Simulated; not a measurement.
# Simulated STM of Ir(100)-c(2x2)-P, top site, part 3 of 3

What would an STM show on Ir(100)-c(2x2)-P, top site at several biases?

Plane-wave DFT, PBE, built-in PAW (the session's first sound run).

So far, work function, upper face (eV): step 2 (relaxation) 4.80; step 3 (images and spectra) 4.80.

**4. Another functional: hamiltonian.xc = "rpbe"**

This step: plane-wave DFT, RPBE, built-in PAW; Tersoff-Hamann images, but for the change named below.

The geometry is kept and the functional is RPBE; other changes against the main runs: but for the change named below files.

Contents of input.yaml:

```yaml
crystal:
  lattice:
    - [3.84, 0.0, 0.0]
    - [0.0, 3.84, 0.0]
    - [0.0, 0.0, 25.2891136787]
  atoms:
    - { symbol: Ir, position: [0.0, 0.5, 0.3361130053] }
    - { symbol: Ir, position: [0.5, 0.0, 0.3361130053] }
    - { symbol: Ir, position: [0.0, 0.0, 0.4120350018] }
    - { symbol: Ir, position: [0.5, 0.5, 0.4120350018] }
    - { symbol: Ir, position: [0.0, 0.5, 0.4895461032] }
    - { symbol: Ir, position: [0.5, 0.0, 0.4895461032] }
    - { symbol: Ir, position: [0.0, 0.0, 0.5659617375] }
    - { symbol: Ir, position: [0.5, 0.5, 0.5640390738] }
    - { symbol: P, position: [0.0, 0.0, 0.6492060316] }
kpoints:
  mp_grid: { grid: [16, 16, 1] }
hamiltonian:
  xc: rpbe
scf:
  occupations: { method: fermi_dirac, width: 0.05 }
  convergence: { dr2_threshold: 1.0e-09 }
  n_extra_bands: 20
efield:
  axis: 3
  dipole_correction: true
  ramp_position: 0.97
  ramp_width: 0.06
output:
  band_densities: [{ e_range: [-0.7, 0] }, { e_range: [0, 0.7] }]
  write_potential: true
  write_density: true
  volumetric_format: npy
```

The run is started by

```
$ dft run input.yaml --threads 4 --pin off --max-ram 6144MiB --backend cpu --events-out ev --progress --plain --runs-dir out
```

Numbers of over 12 decimals in the logs are rounded to 6 here.

The program printed:

```text
[...]
Crystal: 9 atoms, lattice volume = 372.903 Å³
Basis set: ecut = 420 eV, 7301 PW (Γ)
Bands: 91, of which v1, the nominal top of the filled ones, is band 71 counted from 1 (70 counted from 0)
Symmetry: 8 space group operations
[...]
k-points: 45 of 256
[...]
SCF iter   1: F=—  HF=-96344.545731 eV  |F-HF|=—  |Δ(HF+E_count)|=         —  Δρ=9.18e-3  dr2=5.82e0  ethr=1.77e-3  p=0.073 e·Å  D=3.52e-2 V/Å  ΔV_dip=-0.89 eV  dr2_dipole=2.05e0  V_vac-E_F(+/−)=4.34/5.23 eV  ⟨swp⟩=7.8  Hψ=18075  notcnv=0  defer=134
[...]
SCF iter  11: F=-96344.441517 eV  HF=-96344.441517 eV  |F-HF|=5.68e-10  |Δ(HF+E_count)|=   2.59e-9  Δρ=1.55e-7  dr2=1.79e-10  ethr=1.00e-12  p=0.057 e·Å  D=2.76e-2 V/Å  ΔV_dip=-0.70 eV  dr2_dipole=6.83e-13  V_vac-E_F(+/−)=4.72/5.42 eV  ⟨swp⟩=4.1  Hψ=8678  notcnv=0
SCF 1 converged in 11 iterations: F = -96344.441517 eV  dr2 = 1.79e-10
[...]
SCF converged after 11 iterations
Free energy (F): -96344.441517 eV
[...]
Internal energy: -96344.369099 eV  (E = F + TS)
E sigma→0 (E₀):  -96344.405308 eV
Entropy (-TS):   -0.072417 eV (-8.046 meV/atom)
Fermi energy:    4.935141 eV
Dipole field:    D = 0.027632 V/Å  (p = 0.056943 e·Å, saw-weighted, corrected)
Work function:   Φ+ = 4.7196 eV   Φ− = 5.4184 eV
[...]
--- Band table (eV; the first three rows and the last of 45) ---
  k-point 0: bands = [... 67 lower, 5.1328, 5.3855, 5.6236, 5.8709, 5.8709, 5.9517, 6.2018, 6.2207, ... 16 higher]
  k-point 1: bands = [... 67 lower, 5.2365, 5.3284, 5.4112, 5.6431, 5.8142, 5.8942, 6.0271, 6.0968, ... 16 higher]
  k-point 2: bands = [... 67 lower, 4.9756, 5.2646, 5.4576, 5.5344, 5.5927, 5.7183, 5.9392, 5.9824, ... 16 higher]
  k-point 44: bands = [... 67 lower, 4.6151, 4.7654, 4.8942, 5.2741, 5.2741, 5.5376, 5.5376, 5.6393, ... 16 higher]
--- Band densities, each state counted as filled ---
  window                                       electrons  max residual (eV)  cut levels
  e_range: [-0.7, 0]                            7.429688             3.8e-6           0
  e_range: [0, 0.7]                             7.726562             2.7e-4           0
```

Run time: 66 s. Hardware: 4 threads of Arm Neoverse V1, shared host; peak memory 1.9 GiB.

Numbers from this step:

- energy at zero smearing: -96344.4053 eV
- work function, upper face: 4.720 eV
- work function, lower face: 5.418 eV
- dipole along the normal: 0.05694 e·Å
- decay constant at -0.7 V: 1.230 Å⁻¹
- decay constant at +0.7 V: 1.217 Å⁻¹
- step between the vacuum levels: -0.6988 eV

Tip height over the top atom over a1 and a2. Constant current at the density 4.983e-05 e/Å^3, sample bias -0.7 V.

Ten even steps from '_' (2.86 Å) to '@' (3.10 Å):
```
@@@@@@@@@@%%%%####****++++++++++++****####%%%%@@@@@@@@
@@@@@@@@@@%%%%####****++++++++++++****####%%%%@@@@@@@@
@@@@@@@@%%%%%%##****++++++====++++++****##%%%%%%@@@@@@
@@@@@@%%%%%%####****++++========++++****####%%%%%%@@@@
%%%%%%%%%%####****++++====----====++++****####%%%%%%%%
%%%%%%%%####****++++==------------==++++****####%%%%%%
##########****++++==------::::------==++++****########
######******++++==----::::::::::::----==++++******####
**********++++==----::::........::::----==++++********
******++++++==----::::............::::----==++++++****
++++++++++==----::::....________....::::----==++++++++
++++++++====----::....____________....::----====++++++
++++++====----::::....____________....::::----====++++
++++++====----::::....____________....::::----====++++
++++++++====----::....____________....::----====++++++
++++++++++==----::::....________....::::----==++++++++
******++++++==----::::............::::----==++++++****
**********++++==----::::........::::----==++++********
######******++++==----::::::::::::----==++++******####
##########****++++==------::::------==++++****########
%%%%%%%%####****++++==------------==++++****####%%%%%%
%%%%%%%%%%####****++++====----====++++****####%%%%%%%%
@@@@@@%%%%%%####****++++========++++****####%%%%%%@@@@
@@@@@@@@%%%%%%##****++++++====++++++****##%%%%%%@@@@@@
@@@@@@@@@@%%%%####****++++++++++++****####%%%%@@@@@@@@
@@@@@@@@@@%%%%####****++++++++++++****####%%%%@@@@@@@@
@@@@@@@@@@%%%%####****++++++++++++****####%%%%@@@@@@@@
```
Columns: a1 from 0 to 0.963; rows upwards: a2 from 0 to 0.963.

Tip height over the top atom over a1 and a2. Constant current at the density 8.544e-05 e/Å^3, sample bias +0.7 V.

Ten even steps from '0' (2.87 Å) to '9' (3.06 Å):
```
223356788999999999988765332
233456778999999999987765433
334556778889999998887765543
455566778888888888887766555
666667777777777777777776666
777777777776666667777777777
887777777666555566677777778
888887776554444445567778888
999887765543333334556778899
999887765432222223456778899
999987664322111122346678999
999987654321000012345678999
999987654321000012345678999
999987654321000012345678999
999987654321000012345678999
999987664322111122346678999
999887765432222223456778899
999887765543333334556778899
888887776554444445567778888
887777777666555566677777778
777777777776666667777777777
666667777777777777777776666
455566778888888888887766555
334556778889999998887765543
233456778999999999987765433
223356788999999999988765332
122346788999999999988764322
```
Columns: a1 from 0 to 0.963; rows upwards: a2 from 0 to 0.963.

The work function comes to 4.72 eV, -0.08 eV from the first level.

**5. Another functional: hamiltonian.xc = "r2scan"**

This step: plane-wave DFT, r2SCAN, built-in PAW; Tersoff-Hamann images, but for the change named below.

The geometry is kept and the functional is r2SCAN; other changes against the main runs: but for the change named below files and cutoff 420 → 500.

Edit input.yaml of step 4 so:

```diff
@@ -18,3 +18,3 @@
 hamiltonian:
-  xc: rpbe
+  xc: r2scan
 scf:
```

The program printed:

```text
[...]
Crystal: 9 atoms, lattice volume = 372.903 Å³
Basis set: ecut = 500 eV, 9361 PW (Γ), exchange–correlation on 120×120×768 points (64 copies of the dense FFT grid, shifted against one another)
Bands: 91, of which v1, the nominal top of the filled ones, is band 71 counted from 1 (70 counted from 0)
Symmetry: 8 space group operations
[...]
k-points: 45 of 256
[...]
SCF iter   1: F=—  HF=-96343.397517 eV  |F-HF|=—  |Δ(HF+E_count)|=         —  Δρ=9.35e-3  dr2=2.53e0  dr2_τ=2.78e-1  ethr=1.77e-3  p=0.073 e·Å  D=3.52e-2 V/Å  ΔV_dip=-0.89 eV  dr2_dipole=6.51e-1  V_vac-E_F(+/−)=4.71/5.60 eV  ⟨swp⟩=8.0  Hψ=18585  notcnv=0  defer=126
[...]
SCF iter  16: F=-96343.562625 eV  HF=-96343.562625 eV  |F-HF|=2.91e-11  |Δ(HF+E_count)|=  1.46e-10  Δρ=5.91e-8  dr2=1.28e-10  dr2_τ=1.53e-12  ethr=1.00e-12  p=0.062 e·Å  D=3.03e-2 V/Å  ΔV_dip=-0.77 eV  dr2_dipole=1.43e-13  V_vac-E_F(+/−)=4.89/5.66 eV  ⟨swp⟩=1.0  Hψ=8028  notcnv=0
SCF 1 converged in 16 iterations: F = -96343.562625 eV  dr2 = 1.28e-10
[...]
SCF converged after 16 iterations
an eigenvalue changed by more than its tolerance at an iteration that met the thresholds in force, so the SCF went on 2 times, its first undamped step at iteration 11: the last check found none over its tolerance
Free energy (F): -96343.562625 eV
[...]
Internal energy: -96343.492972 eV  (E = F + TS)
E sigma→0 (E₀):  -96343.527799 eV
Entropy (-TS):   -0.069652 eV (-7.739 meV/atom)
Fermi energy:    4.695228 eV
Dipole field:    D = 0.030263 V/Å  (p = 0.062367 e·Å, saw-weighted, corrected)
Work function:   Φ+ = 4.8910 eV   Φ− = 5.6563 eV
[...]
--- Band table (eV; the first three rows and the last of 45) ---
  k-point 0: bands = [... 67 lower, 4.8842, 5.1302, 5.3686, 5.6985, 5.6985, 5.7247, 6.0503, 6.0593, ... 16 higher]
  k-point 1: bands = [... 67 lower, 5.0137, 5.0852, 5.1955, 5.4070, 5.6359, 5.6718, 5.8510, 5.9304, ... 16 higher]
  k-point 2: bands = [... 67 lower, 4.7193, 5.0077, 5.2552, 5.2808, 5.3827, 5.5204, 5.7717, 5.7932, ... 16 higher]
  k-point 44: bands = [... 67 lower, 4.3651, 4.5292, 4.7067, 5.0709, 5.0709, 5.3314, 5.3314, 5.4295, ... 16 higher]
--- Band densities, each state counted as filled ---
  window                                       electrons  max residual (eV)  cut levels
  e_range: [-0.7, 0]                            6.984375             1.8e-6           0
  e_range: [0, 0.7]                             7.390625             3.1e-4           0
```

The job ended after 2.9 min (4 threads; peak memory 2.9 GiB).

Numbers from this step:

```yaml
energy_at_zero_smearing: -96343.5278 eV
work_function_upper_face: 4.891 eV
work_function_lower_face: 5.656 eV
dipole_along_the_normal: 0.06237 e·Å
decay_constant_at_minus_0p7_v: 1.280 Å⁻¹
decay_constant_at_plus_0p7_v: 1.272 Å⁻¹
step_between_the_vacuum_levels: -0.7653 eV
```

Tip height over the top atom over a1 and a2. Constant current at the density 3.488e-05 e/Å^3, sample bias -0.7 V.

Ten even steps from '0' (2.88 Å) to '9' (3.10 Å), each cell a mean:
```
999998887665554445556678889999
999998877665544444556677889999
999988776655444444455667788999
888887766554433333445566778888
888777665544333333344556677788
777766655433322222333455666777
666665544332211111223344556666
665555443322111111122334455556
555544432211100000111223444555
554444332211000000011223344445
444443322110000000001122334444
554443332211000000011223334445
555444332211000000011223344455
555554433221110001112233445555
666655544332211111223344555666
777666554433222222233445566677
887777665543333233334556677778
888887766554433333445566778888
999888776655444444455667788899
999998877665544444556677889999
999998877665554445556677889999
999999887765554445556778899999
```
Columns: a1 from 0 to 0.967; rows upwards: a2 from 0 to 0.967.

Tip height over the top atom over a1 and a2. Constant current at the density 6.353e-05 e/Å^3, sample bias +0.7 V.

Values in Å, 12 rows by 16 columns, each cell a mean:
```
2.92 2.93 2.96 2.99 3.01 3.03 3.04 3.05 3.05 3.05 3.04 3.02 3.00 2.97 2.94 2.92
2.95 2.96 2.98 3.00 3.01 3.02 3.03 3.03 3.04 3.03 3.03 3.02 3.01 2.99 2.97 2.96
3.00 3.00 3.00 3.01 3.01 3.01 3.01 3.00 3.00 3.00 3.01 3.01 3.01 3.01 3.00 3.00
3.03 3.03 3.02 3.01 3.00 2.99 2.98 2.97 2.97 2.97 2.98 2.99 3.01 3.02 3.02 3.03
3.05 3.04 3.03 3.01 2.99 2.97 2.95 2.93 2.93 2.94 2.96 2.98 3.00 3.02 3.04 3.05
3.06 3.05 3.03 3.01 2.99 2.96 2.93 2.91 2.91 2.92 2.94 2.97 3.00 3.02 3.04 3.05
3.05 3.05 3.03 3.01 2.99 2.96 2.93 2.92 2.91 2.92 2.95 2.97 3.00 3.02 3.04 3.05
3.04 3.04 3.03 3.01 3.00 2.97 2.96 2.94 2.94 2.95 2.96 2.98 3.00 3.02 3.03 3.04
3.02 3.02 3.02 3.01 3.01 3.00 2.99 2.98 2.98 2.98 2.99 3.00 3.01 3.01 3.02 3.02
2.98 2.99 2.99 3.00 3.01 3.02 3.02 3.02 3.02 3.02 3.02 3.01 3.01 3.00 2.99 2.98
2.93 2.95 2.97 2.99 3.01 3.03 3.04 3.04 3.04 3.04 3.03 3.02 3.00 2.98 2.96 2.94
2.91 2.92 2.95 2.99 3.01 3.03 3.05 3.05 3.06 3.05 3.04 3.03 3.00 2.97 2.94 2.91
```
Columns: a1 from 0 to 0.967; rows upwards: a2 from 0 to 0.967.

The work function comes to 4.89 eV, +0.09 eV from the first level.

**6. A changed input**

This step: plane-wave DFT, PBE, built-in PAW; Tersoff-Hamann images.

A run with a changed input: it repeats the earlier run that gave the images with kpoints.mp_grid.grid from [16, 16, 1] to [4, 4, 1]; its output block differs too.

Edit input.yaml of step 5 so:

```diff
@@ -16,5 +16,5 @@
 kpoints:
-  mp_grid: { grid: [16, 16, 1] }
+  mp_grid: { grid: [4, 4, 1] }
 hamiltonian:
-  xc: r2scan
+  xc: pbe
 scf:
```

The program printed:

```text
[...]
Crystal: 9 atoms, lattice volume = 372.903 Å³
Basis set: ecut = 420 eV, 7301 PW (Γ)
Bands: 91, of which v1, the nominal top of the filled ones, is band 71 counted from 1 (70 counted from 0)
Symmetry: 8 space group operations
[...]
k-points: 6 of 16
[...]
SCF iter   1: F=—  HF=-96233.242798 eV  |F-HF|=—  |Δ(HF+E_count)|=         —  Δρ=1.17e-2  dr2=8.42e0  ethr=1.77e-3  p=0.073 e·Å  D=3.52e-2 V/Å  ΔV_dip=-0.89 eV  dr2_dipole=2.65e0  V_vac-E_F(+/−)=4.45/5.34 eV  ⟨swp⟩=7.8  Hψ=2417  notcnv=0  defer=17
[...]
SCF iter  12: F=-96233.049643 eV  HF=-96233.049643 eV  |F-HF|=1.16e-9  |Δ(HF+E_count)|=   2.25e-8  Δρ=2.92e-7  dr2=9.28e-10  ethr=1.00e-12  p=0.065 e·Å  D=3.17e-2 V/Å  ΔV_dip=-0.80 eV  dr2_dipole=2.94e-12  V_vac-E_F(+/−)=4.87/5.67 eV  ⟨swp⟩=14.0  Hψ=2447  notcnv=0
SCF 1 converged in 12 iterations: F = -96233.049643 eV  dr2 = 9.28e-10
[...]
SCF converged after 12 iterations
Free energy (F): -96233.049643 eV
[...]
Internal energy: -96232.960691 eV  (E = F + TS)
E sigma→0 (E₀):  -96233.005167 eV
Entropy (-TS):   -0.088952 eV (-9.884 meV/atom)
Fermi energy:    4.775482 eV
Dipole field:    D = 0.031712 V/Å  (p = 0.065351 e·Å, saw-weighted, corrected)
Work function:   Φ+ = 4.8718 eV   Φ− = 5.6738 eV
[...]
--- Band table (eV; the first three rows and the last of 6) ---
  k-point 0: bands = [... 67 lower, 4.9629, 5.2508, 5.4820, 5.7296, 5.7296, 5.7854, 6.0648, 6.1007, ... 16 higher]
  k-point 1: bands = [... 67 lower, 4.3807, 4.4606, 4.6615, 4.8946, 4.9397, 4.9960, 5.3883, 5.3962, ... 16 higher]
  k-point 2: bands = [... 67 lower, 3.4604, 3.4613, 3.8508, 3.9337, 4.0828, 4.4327, 4.8751, 5.0958, ... 16 higher]
  k-point 5: bands = [... 67 lower, 4.4764, 4.6245, 4.7411, 5.1344, 5.1344, 5.3804, 5.3804, 5.4916, ... 16 higher]
--- Band densities, each state counted as filled ---
  window                                       electrons  max residual (eV)  cut levels
  e_range: [-0.7, 0]                            8.125000             3.6e-6           0
  e_range: [0, 0.7]                             7.000000             9.9e-5           0
```

The job ended after 7.6 s (4 threads; peak memory 0.9 GiB).

| quantity | this run | earlier run | difference |
| --- | --- | --- | --- |
| work function, upper face (eV) | 4.872 | 4.802 | 0.070 |
| work function, lower face (eV) | 5.674 | 5.574 | 0.100 |
| dipole along the normal (e·Å) | 0.06535 | 0.06291 | 0.0024 |
| decay constant at -0.7 V (Å⁻¹) | 1.226 | 1.246 | -0.019 |
| corrugation at -0.7 V, setpoint from 3 Å (Å) | 0.3594 | 0.2234 | 0.14 |
| decay constant at +0.7 V (Å⁻¹) | 1.296 | 1.233 | 0.063 |
| corrugation at +0.7 V, setpoint from 3 Å (Å) | 0.2363 | 0.1901 | 0.046 |

What moves beyond 0.01 in its unit (for the dipole 0.5 % and 5e-5 e·Å, for corrugations under 0.1 Å a tenth of their size): corrugation at -0.7 V, setpoint from 3 Å (+0.136 Å), work function, lower face (+0.0999 eV), dipole along the normal (+0.00245 e·Å), work function, upper face (+0.0699 eV) and decay constant at +0.7 V (+0.063 Å⁻¹), among others.

The change shows in the results, which are not taken further.

**7. The same run with other settings**

An input spoilt on purpose, to show how the run answers: it repeats the earlier run that gave the images with crystal.atoms from atoms to Atoms, and scf.max_iter set to 75; its output block differs too.

Edit input.yaml of step 6 so:

```diff
@@ -5,3 +5,3 @@
     - [0.0, 0.0, 25.2891136787]
-  atoms:
+  Atoms:
     - { symbol: Ir, position: [0.0, 0.5, 0.3361130053] }
@@ -16,3 +16,3 @@
 kpoints:
-  mp_grid: { grid: [4, 4, 1] }
+  mp_grid: { grid: [16, 16, 1] }
 hamiltonian:
@@ -23,2 +23,3 @@
   n_extra_bands: 20
+  max_iter: 75
 efield:
```

The program printed:

```text
Error: YAML parse error: error: line 6 column 3: unknown field `Atoms`, expected one of checkpoint, saddle_side, structure_sha256, lattice, periodic, space_group, setting, atoms, reduce_to_primitive, conventional_axes, supercell, defects, symmetry, host
 --> <input>:6:3
  |
4 |     - [0.0, 3.84, 0.0]
5 |     - [0.0, 0.0, 25.2891136787]
6 |   Atoms:
  |   ^ unknown field `Atoms`, expected one of checkpoint, saddle_side, structure_sha256, lattice, periodic, space_group, setting, atoms, reduce_to_primitive, conventional_axes, supercell, defects, symmetry, host
7 |     - { symbol: Ir, position: [0.0, 0.5, 0.3361130053] }
8 |     - { symbol: Ir, position: [0.5, 0.0, 0.3361130053] }
  |
```

The job ended after 0.02 s (4 threads; peak memory 0.019 GiB).

The input was rejected at the start.

The program's message: “Error: YAML parse error: error: line 6 column 3: unknown field `Atoms`, expected one of checkpoint, saddle_side, structure_sha256, lattice, periodic, space_group, setting, atoms, reduce_to_primitive, …”

A key was misspelt on purpose.

**8. What came out**

| Property | Result |
| --- | --- |
| work function | 4.80 eV |
| filled states, sample bias -0.2 V, setpoint the mean density at 3 Å | corrugation 0.15 Å, highest over P |
| filled states, sample bias -0.2 V, setpoint the mean density at 4.5 Å | corrugation 0.011 Å, highest over Ir |
| filled states, sample bias -0.7 V, setpoint the mean density at 3 Å | corrugation 0.22 Å, highest over P |
| filled states, sample bias -0.7 V, setpoint the mean density at 4.5 Å | corrugation 0.036 Å, highest over P |
| filled states, sample bias -1.5 V, setpoint the mean density at 3 Å | corrugation 0.35 Å, highest over P |
| filled states, sample bias -1.5 V, setpoint the mean density at 4.5 Å | corrugation 0.10 Å, highest over P |
| empty states, sample bias +0.2 V, setpoint the mean density at 3 Å | corrugation 0.14 Å, highest 1.9 Å off the nearest upper atom (P) |
| empty states, sample bias +0.2 V, setpoint the mean density at 4.5 Å | corrugation 0.16 Å, highest over Ir |
| empty states, sample bias +0.7 V, setpoint the mean density at 3 Å | corrugation 0.19 Å, highest 1.9 Å off the nearest upper atom (P) |
| empty states, sample bias +0.7 V, setpoint the mean density at 4.5 Å | corrugation 0.12 Å, highest 1.9 Å off the nearest upper atom (P) |
| empty states, sample bias +1.5 V, setpoint the mean density at 3 Å | corrugation 0.21 Å, highest 1.3 Å off the nearest upper atom (P) |
| empty states, sample bias +1.5 V, setpoint the mean density at 4.5 Å | corrugation 0.046 Å, highest 1.9 Å off the nearest upper atom (P) |

What this shows: The bright spots lie over P or, by bias and height, over Ir in the filled states and over a site between the upper atoms or, by bias and height, over Ir in the empty states, with corrugations from 0.011 to 0.35 Å. Between 3 and 5 Å the density falls as exp(−2κz) with κ from 1.14 to 1.28 Å⁻¹, so the current drops by a factor of 9.9 to 13 per ångström. The Tersoff-Hamann model takes an s-wave tip and leaves out forces between tip and sample. The in-plane cell was held at the value typed in, not relaxed. Spin-orbit coupling is left out, which matters for the bands of elements this heavy.

[Logs are printed without paths, hosts, clocks, repeated set-up lines and the standing remarks that a program may print on its own settings, such as how far it seeks lower states.]

[Hosts, paths, dates, database ids (printed as entryN), source tags and the programs' standing remarks are cut or masked in the printed files.]
